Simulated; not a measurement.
Records of electronic-structure calculations.

```xyz
5
Lattice="4.016 0.000 0.000 0.000 4.016 0.000 0.000 0.000 4.016" Properties=species:S:1:pos:R:3 pbc="T T T" subject="BePd3C (built on the sites of a database entry of CaPd3C): the cell at rest" method="DFT PBEsol, scalar-relativistic, plane waves, PAW" program="unnamed code" settings_of_one_run="cutoff 420 eV, 12×12×12 k-mesh, Methfessel-Paxton occupations, smearing width 0.2 eV, PAW set soft 2" cost="4 runs, 17 s in all on 4 threads of Arm Neoverse V1, shared host (the runs of this entry)" notes="The structure was built from a prototype and need not be the compound’s stable phase. The starting cell was built on a prototype and not taken from a measurement, so the phase need not exist." space_group_after_relaxation_within_0p01_a="Pm-3m" lattice_constant_a="4.016 Å" lattice_constant_b="4.016 Å" lattice_constant_c="4.016 Å" volume_per_atom="13.0 Å³"
Be    0.000    0.000    0.000
Pd    0.000    2.008    2.008
Pd    2.008    2.008    0.000
Pd    2.008    0.000    2.008
C     2.008    2.008    2.008
```

[Logs are printed without paths, hosts, clocks, repeated set-up lines and the standing remarks that a program may print on its own settings, such as how far it seeks lower states.]

[Hosts, paths, dates, database ids (printed as entryN), source tags and the programs' standing remarks are cut or masked in the printed files.]
